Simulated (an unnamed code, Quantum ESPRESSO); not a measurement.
# Sr(100), 5 layers against a metal electrode, part 5 of 6

How does the Fermi level of Sr(100), 5 layers move as charge is added against a counter-electrode?

Quantum ESPRESSO 7.5; plane-wave DFT, LDA, GBRV ultrasoft pseudopotentials; geometry by the unnamed code with PAW datasets.

So far. Step 8 (Self-consistent run: charge 0.1109 e): The electrode's potential over the Fermi level goes from 4.673 to 6.885 eV, the far face's from 2.650 to 2.649 eV. Step 8 (Self-consistent run: charge 0.1109 e): Gauss's law asks for a slope of 180.95 q/A = 1.086 eV/Å in the gap; the run gives 1.085.

## (10) Ground state: constant Fermi level -3.0 eV

GC-SCF turns the question round: the Fermi level is set (gcscf_mu, against the electrode) and the charge is found.

Input file mu0.in:

```
&control
  prefix = 'mu0'
  outdir = './out'
  pseudo_dir = './pseudo'
  calculation = 'scf'
  tprnfor = .true.
/
&system
  ibrav = 0
  nat = 5
  ntyp = 1
  ecutwfc = 40
  ecutrho = 200
  occupations = 'smearing'
  smearing = 'mv'
  degauss = 0.02
  assume_isolated = 'esm'
  esm_bc = 'bc3'
  lgcscf = .true.
  gcscf_mu = -3.0
  gcscf_conv_thr = 0.001
/
&electrons
  conv_thr = 1e-09
  mixing_beta = 0.2
  electron_maxstep = 160
  mixing_mode = 'TF'
  diagonalization = 'rmm-davidson'
  diago_rmm_conv = .false.
  diago_full_acc = .true.
/
ATOMIC_SPECIES
  Sr  87.6200  sr_lda_v1.uspp.F.UPF
CELL_PARAMETERS angstrom
  4.29920922960000 0.00000000000000 0.00000000000000
  0.00000000000000 4.29920922960000 0.00000000000000
  0.00000000000000 0.00000000000000 27.16000000000000
ATOMIC_POSITIONS crystal
  Sr  0.000000000000 0.000000000000 -0.165647098855
  Sr  0.500000000000 0.500000000000 -0.053717791055
  Sr  0.000000000000 0.000000000000 0.058211516745
  Sr  0.500000000000 0.500000000000 0.168108804200
  Sr  0.000000000000 0.000000000000 0.276103652610
K_POINTS automatic
  6 6 1 0 0 0
```

Run with:

```bash
OMP_NUM_THREADS=1 mpirun -n 4 pw.x -nk 2 -in mu0.in > mu0.out
```

Output:

```text
[banner, memory and clock lines left out]
Program PWSCF v.7.5 starts
[citation notice left out]

[...]
Message from routine iosys:
[...]
Message from routine setup:
[...]
bravais-lattice index     =            0
     lattice parameter (alat)  =       8.1243  a.u.
     unit-cell volume          =    3387.6890 (a.u.)^3
     number of atoms/cell      =            5
     number of atomic types    =            1
     number of electrons       =        50.00
     number of Kohn-Sham states=           30
     kinetic-energy cutoff     =      40.0000  Ry
     charge density cutoff     =     200.0000  Ry
     scf convergence threshold =      1.0E-09
     mixing beta               =       0.2000
     number of iterations used =            8  TF        mixing
     Exchange-correlation= SLA  PZ   NOGX NOGC
                           (   1   1   0   0   0   0   0)

     Effective Screening Medium Method
     Boundary Conditions: Vacuum-Slab-Metal
     total charge in unit cell        =   0.0000
     grid points for fit at edges     =        4

     >>>>> Grand-Canonical SCF is activated <<<<<
     Initial Total Charge  =     0.000000 e
     Target Fermi Energy   =    -3.000000 eV
     Thr. of Fermi Energy  =     0.001000 eV
     Wave-shift of Kerker  =     0.400000 bohr^-1
     Wave-shift of Hartree =     1.500000 bohr^-1
     Mixing Rate of Fermi  =     0.050000

[...]
PseudoPot. # 1 for Sr read from file:
     ./pseudo/sr_lda_v1.uspp.F.UPF
     Pseudo is Ultrasoft + core correction, Zval = 10.0
     Generated by new atomic code, or converted to UPF format
     Using radial grid of  883 points,  6 beta functions with:
                l(1) =   0
                l(2) =   0
                l(3) =   1
                l(4) =   1
                l(5) =   2
                l(6) =   2
     Q(r) pseudized with  6 coefficients,  rinner =    1.400   1.400   1.400
                                                       1.400   1.400

     atomic species   valence    mass     pseudopotential
     Sr               10.00    87.62000     Sr( 1.00)

      8 Sym. Ops. (no inversion) found

[...]
number of k points=    10  Marzari-Vanderbilt smearing, width (Ry)=  0.0200
[...]
Dense  grid:   161879 G-vectors     FFT dimensions: (  40,  40, 240)

     Smooth grid:   115947 G-vectors     FFT dimensions: (  36,  36, 216)

     Check: negative core charge=   -0.000001

     Initial potential from superposition of free atoms

     starting charge      49.8648, renormalised to      50.0000

     negative rho (up, down):  3.084E-01 0.000E+00
     Starting wfcs are   65 randomized atomic wfcs

     Self-consistent Calculation

     iteration #  1     ecut=    40.00 Ry     beta= 0.20
     Davidson diagonalization with overlap
     ethr =  1.00E-05,  avg # of iterations = 29.2

     negative rho (up, down):  3.090E-01 0.000E+00

     total energy              =    -350.98794644 Ry
     estimated scf accuracy    <       0.04037520 Ry

     total charge of GC-SCF    =      -0.00939278 e
     the Fermi energy          =      -4.04612879 eV
                        (error :       1.04612879 eV)

     iteration #  2     ecut=    40.00 Ry     beta= 0.20
[...]
negative rho (up, down):  3.097E-01 0.000E+00

[...]
total energy              =    -350.96466158 Ry
     estimated scf accuracy    <       0.02842638 Ry

     total charge of GC-SCF    =      -0.00809786 e
     the Fermi energy          =      -2.88082898 eV
                        (error :       0.11917102 eV)

     iteration #  3     ecut=    40.00 Ry     beta= 0.20
     RMM-DIIS diagonalization
     c_bands:  2 eigenvalues not converged
     c_bands:  2 eigenvalues not converged
     c_bands:  1 eigenvalues not converged
[...]
negative rho (up, down):  3.104E-01 0.000E+00

[...]
total energy              =    -350.95043913 Ry
     estimated scf accuracy    <       0.02987612 Ry

     total charge of GC-SCF    =      -0.00978888 e
     the Fermi energy          =      -3.45435801 eV
                        (error :       0.45435801 eV)

     iteration #  4     ecut=    40.00 Ry     beta= 0.20
     RMM-DIIS diagonalization
[...]
negative rho (up, down):  3.147E-01 0.000E+00

[...]
total energy              =    -350.95385948 Ry
     estimated scf accuracy    <       0.01384047 Ry

     total charge of GC-SCF    =      -0.00277716 e
     the Fermi energy          =      -2.71852032 eV
                        (error :       0.28147968 eV)

     iteration #  5     ecut=    40.00 Ry     beta= 0.20
[...]
negative rho (up, down):  3.170E-01 0.000E+00

[...]
total energy              =    -350.95756626 Ry
     estimated scf accuracy    <       0.00370344 Ry

     total charge of GC-SCF    =      -0.00180989 e
     the Fermi energy          =      -3.10702503 eV
                        (error :       0.10702503 eV)

     iteration #  6     ecut=    40.00 Ry     beta= 0.20
     RMM-DIIS diagonalization
[...]
negative rho (up, down):  3.201E-01 0.000E+00

[...]
total energy              =    -350.96599412 Ry
     estimated scf accuracy    <       0.00146349 Ry

     total charge of GC-SCF    =       0.00192983 e
     the Fermi energy          =      -2.76521337 eV
                        (error :       0.23478663 eV)

[...]
iteration # 24     ecut=    40.00 Ry     beta= 0.20
     RMM-DIIS diagonalization
[...]
negative rho (up, down):  3.206E-01 0.000E+00

[...]
total energy              =    -350.96274205 Ry
     estimated scf accuracy    <          6.9E-09 Ry

     total charge of GC-SCF    =       0.01020118 e
     the Fermi energy          =      -2.99994223 eV
                        (error :       0.00005777 eV)

     iteration # 25     ecut=    40.00 Ry     beta= 0.20
[...]
c_bands:  1 eigenvalues not converged
[...]
negative rho (up, down):  3.206E-01 0.000E+00

[...]
total energy              =    -350.96277108 Ry
     estimated scf accuracy    <          3.4E-09 Ry

     total charge of GC-SCF    =       0.01020436 e
     the Fermi energy          =      -2.99990169 eV
                        (error :       0.00009831 eV)

     iteration # 26     ecut=    40.00 Ry     beta= 0.20
     RMM-DIIS diagonalization
     c_bands:  1 eigenvalues not converged
[...]
negative rho (up, down):  3.206E-01 0.000E+00

[...]
total energy              =    -350.96288358 Ry
     estimated scf accuracy    <          1.7E-09 Ry

     total charge of GC-SCF    =       0.01015837 e
     the Fermi energy          =      -2.99981498 eV
                        (error :       0.00018502 eV)

     iteration # 27     ecut=    40.00 Ry     beta= 0.20
     RMM-DIIS diagonalization
     c_bands:  1 eigenvalues not converged
[...]
negative rho (up, down):  3.206E-01 0.000E+00

[...]
End of self-consistent calculation

          k = 0.0000 0.0000 0.0000 ( 14483 PWs)   bands (ev):

   -40.0975 -40.0546 -39.5617 -39.5236 -39.4559 -22.1321 -22.0946 -22.0184
   -22.0184 -21.9787 -21.9787 -21.6181 -21.5277 -21.5277 -21.5220 -21.4734
   -21.4734 -21.4564 -21.4111 -21.4111  -6.5247  -6.1218  -5.4651  -4.6365
    -3.9265  -2.6695  -2.5698  -2.4970  -2.4898  -2.1026

          k = 0.0000 0.1667 0.0000 ( 14475 PWs)   bands (ev):

   -40.0964 -40.0535 -39.5604 -39.5227 -39.4549 -22.1296 -22.0920 -22.0430
   -22.0163 -22.0036 -21.9765 -21.6127 -21.5649 -21.5236 -21.5108 -21.4995
   -21.4726 -21.4549 -21.4327 -21.4101  -6.2383  -5.8495  -5.2115  -4.3976
    -3.6818  -2.6784  -2.5112  -2.4650  -2.4013  -2.1544

[...]
the Fermi energy is    -2.9997 ev

!    total energy              =    -350.96289608 Ry
     estimated scf accuracy    <          7.9E-10 Ry

!    total charge of GC-SCF    =       0.01027143 e
     smearing contrib. (-TS)   =      -0.00582210 Ry
     internal energy E=F+TS    =    -350.95707398 Ry

     The total energy is F=E-TS. E is the sum of the following terms:
     one-electron contribution =  -17355.02140674 Ry
     hartree contribution      =    8667.21547293 Ry
     xc contribution           =     -90.13629872 Ry
     ewald contribution        =    8426.98742337 Ry
     pot.stat. contrib. (-muN) =      -0.00226481 Ry

     convergence has been achieved in  27 iterations

     negative rho (up, down):  3.206E-01 0.000E+00

     Forces acting on atoms (cartesian axes, Ry/au):

     atom    1 type  1   force =     0.00000000    0.00000000    0.00897449
     atom    2 type  1   force =     0.00000000    0.00000000   -0.00210236
     atom    3 type  1   force =     0.00000000    0.00000000   -0.00105784
     atom    4 type  1   force =     0.00000000    0.00000000    0.00042861
     atom    5 type  1   force =     0.00000000    0.00000000   -0.00646697

     Total force =     0.011318     Total SCF correction =     0.000523

[...]
```

This step gave:

- Fermi energy: -3.000 eV
- charge found by GC-SCF: 0.01027 e
- vacuum line at the lower end of the cell, over the Fermi level: 2.663 eV
- slope of the potential above: 0.1017 eV/Å
- vacuum line at the upper end of the cell, over the Fermi level: 3.000 eV

The potential energy, planar mean oscillates, so the rows of the table below give means over windows of 2.95 Å about each position, cut where the curve ends. Its maxima inside the range that stand out by 2 % of the span (Å: eV): -2.9: 1.01, 0.1: 0.933, 3.1: 0.819, 6.0: 0.764. Its minima: -4.5: -12.5, -1.5: -12.1, 1.6: -12.1, 4.5: -12.0, 7.5: -12.4.

Electrostatic potential energy of an electron; zero at the Fermi level. Potential energy, planar mean against z; means over each step:

| z (Å) | potential energy, planar mean (eV) |
| --- | --- |
| -12.11 | 2.66 |
| -9.16 | 2.65 |
| -6.21 | 0.00870 |
| -3.26 | -3.70 |
| -0.31 | -3.67 |
| 2.64 | -3.90 |
| 5.59 | -4.03 |
| 8.54 | -2.99 |
| 11.49 | 2.75 |

Gauss's law asks for a slope of 180.95 q/A = 0.101 eV/Å in the gap; the run gives 0.102.

## (11) SCF with pw.x: constant Fermi level -3.5 eV

mu1.in, as its differences from the input of step 10:

```diff
@@ -1,3 +1,3 @@
 &control
-  prefix = 'mu0'
+  prefix = 'mu1'
   outdir = './out'
@@ -19,3 +19,3 @@
   lgcscf = .true.
-  gcscf_mu = -3.0
+  gcscf_mu = -3.5
   gcscf_conv_thr = 0.001
```

Run with:

```bash
OMP_NUM_THREADS=1 mpirun -n 4 pw.x -nk 2 -in mu1.in > mu1.out
```

Output:

```text
[banner, memory and clock lines left out]
Program PWSCF v.7.5 starts
[...]
Message from routine iosys:
[...]
Message from routine setup:
[...]
number of electrons       =        50.00
     number of Kohn-Sham states=           30
     kinetic-energy cutoff     =      40.0000  Ry
     charge density cutoff     =     200.0000  Ry
[...]
number of k points=    10  Marzari-Vanderbilt smearing, width (Ry)=  0.0200
[...]
Dense  grid:   161879 G-vectors     FFT dimensions: (  40,  40, 240)
[...]
negative rho (up, down):  3.084E-01 0.000E+00
     Starting wfcs are   65 randomized atomic wfcs
[...]
negative rho (up, down):  3.089E-01 0.000E+00
[...]
estimated scf accuracy    <       0.03932962 Ry
[...]
the Fermi energy          =      -4.07112879 eV
[...]
negative rho (up, down):  3.099E-01 0.000E+00
[...]
estimated scf accuracy    <       0.02671554 Ry
[...]
the Fermi energy          =      -3.29300089 eV
[...]
negative rho (up, down):  3.107E-01 0.000E+00
[...]
estimated scf accuracy    <       0.02153865 Ry
[...]
the Fermi energy          =      -3.60751492 eV
[...]
negative rho (up, down):  3.148E-01 0.000E+00
[...]
estimated scf accuracy    <       0.01456736 Ry
[...]
the Fermi energy          =      -2.98590706 eV
[...]
negative rho (up, down):  3.180E-01 0.000E+00
[...]
estimated scf accuracy    <       0.00209502 Ry
[...]
the Fermi energy          =      -3.42516963 eV
[...]
negative rho (up, down):  3.211E-01 0.000E+00
[...]
estimated scf accuracy    <       0.00128921 Ry
[...]
the Fermi energy          =      -3.41030959 eV
[...]
negative rho (up, down):  3.212E-01 0.000E+00
[...]
estimated scf accuracy    <       0.00040267 Ry
[...]
the Fermi energy          =      -3.47792858 eV
[...]
negative rho (up, down):  3.210E-01 0.000E+00
[...]
estimated scf accuracy    <       0.00009467 Ry
[...]
the Fermi energy          =      -3.48915921 eV
[...]
negative rho (up, down):  3.212E-01 0.000E+00
[...]
estimated scf accuracy    <       0.00002918 Ry
[...]
the Fermi energy          =      -3.45747263 eV
[...]
negative rho (up, down):  3.205E-01 0.000E+00
[...]
estimated scf accuracy    <       0.00001411 Ry
[...]
the Fermi energy          =      -3.46997017 eV
[...]
negative rho (up, down):  3.204E-01 0.000E+00
[...]
estimated scf accuracy    <       0.00000586 Ry
[...]
the Fermi energy          =      -3.46788010 eV
[...]
negative rho (up, down):  3.204E-01 0.000E+00
[...]
estimated scf accuracy    <       0.00000447 Ry
[...]
the Fermi energy          =      -3.47934081 eV
[...]
negative rho (up, down):  3.204E-01 0.000E+00
[...]
estimated scf accuracy    <       0.00000315 Ry
[...]
the Fermi energy          =      -3.47961188 eV
[...]
negative rho (up, down):  3.205E-01 0.000E+00
[...]
estimated scf accuracy    <       0.00000174 Ry
[...]
the Fermi energy          =      -3.48368326 eV
[...]
negative rho (up, down):  3.206E-01 0.000E+00
[...]
estimated scf accuracy    <       0.00000094 Ry
[...]
the Fermi energy          =      -3.48717787 eV
[...]
negative rho (up, down):  3.206E-01 0.000E+00
[...]
estimated scf accuracy    <       0.00000077 Ry
[...]
the Fermi energy          =      -3.49201668 eV
[...]
negative rho (up, down):  3.206E-01 0.000E+00
[...]
estimated scf accuracy    <       0.00000053 Ry
[...]
the Fermi energy          =      -3.49312654 eV
[...]
negative rho (up, down):  3.206E-01 0.000E+00
[...]
estimated scf accuracy    <       0.00000017 Ry
[...]
the Fermi energy          =      -3.49644748 eV
[...]
negative rho (up, down):  3.205E-01 0.000E+00
[...]
estimated scf accuracy    <       0.00000012 Ry
[...]
the Fermi energy          =      -3.49721281 eV
[...]
negative rho (up, down):  3.205E-01 0.000E+00
[...]
estimated scf accuracy    <       0.00000006 Ry
[...]
the Fermi energy          =      -3.49940117 eV
[...]
negative rho (up, down):  3.205E-01 0.000E+00
[...]
estimated scf accuracy    <       0.00000003 Ry
[...]
the Fermi energy          =      -3.49952542 eV
[...]
negative rho (up, down):  3.206E-01 0.000E+00
[...]
estimated scf accuracy    <       0.00000003 Ry
[...]
the Fermi energy          =      -3.50000349 eV
[...]
negative rho (up, down):  3.206E-01 0.000E+00
[...]
estimated scf accuracy    <       0.00000002 Ry
[...]
the Fermi energy          =      -3.50028086 eV
[...]
negative rho (up, down):  3.206E-01 0.000E+00
[...]
estimated scf accuracy    <          5.5E-09 Ry
[...]
the Fermi energy          =      -3.50011613 eV
[...]
negative rho (up, down):  3.206E-01 0.000E+00
[...]
estimated scf accuracy    <          3.6E-09 Ry
[...]
the Fermi energy          =      -3.50003743 eV
[...]
negative rho (up, down):  3.206E-01 0.000E+00
[...]
estimated scf accuracy    <          2.3E-09 Ry
[...]
the Fermi energy          =      -3.50004827 eV
[...]
negative rho (up, down):  3.206E-01 0.000E+00
[...]
estimated scf accuracy    <          2.4E-09 Ry
[...]
the Fermi energy          =      -3.50012156 eV
[...]
negative rho (up, down):  3.206E-01 0.000E+00
[...]
the Fermi energy is    -3.4999 ev
!    total energy              =    -350.96327505 Ry
     estimated scf accuracy    <          9.1E-10 Ry
!    total charge of GC-SCF    =       0.02415345 e
     smearing contrib. (-TS)   =      -0.00574610 Ry
     internal energy E=F+TS    =    -350.95752894 Ry
[...]
one-electron contribution =  -17353.14340312 Ry
     hartree contribution      =    8665.33741687 Ry
     xc contribution           =     -90.13275269 Ry
     ewald contribution        =    8426.98742337 Ry
[...]
convergence has been achieved in  28 iterations
     negative rho (up, down):  3.206E-01 0.000E+00
[...]
Total force =     0.011271     Total SCF correction =     0.000849
[...]
```

Numbers from this step:

- Fermi energy: -3.500 eV
- charge found by GC-SCF: 0.02415 e
- vacuum line at the lower end of the cell, over the Fermi level: 2.640 eV
- slope of the potential above: 0.2371 eV/Å
- vacuum line at the upper end of the cell, over the Fermi level: 3.500 eV

Gauss's law asks for a slope of 180.95 q/A = 0.236 eV/Å in the gap; the run gives 0.237.

[end of part 5 of 6]

[Logs are printed without paths, hosts, clocks, repeated set-up lines and the standing remarks that a program may print on its own settings, such as how far it seeks lower states.]

[Hosts, paths, dates, database ids (printed as entryN), source tags and the programs' standing remarks are cut or masked in the printed files.]

[Maps of the electrostatic potential energy from the unnamed code leave out the sawtooth potential of an applied field or a dipole correction, so their vacuum need not be flat; planar profiles and work functions include it.]
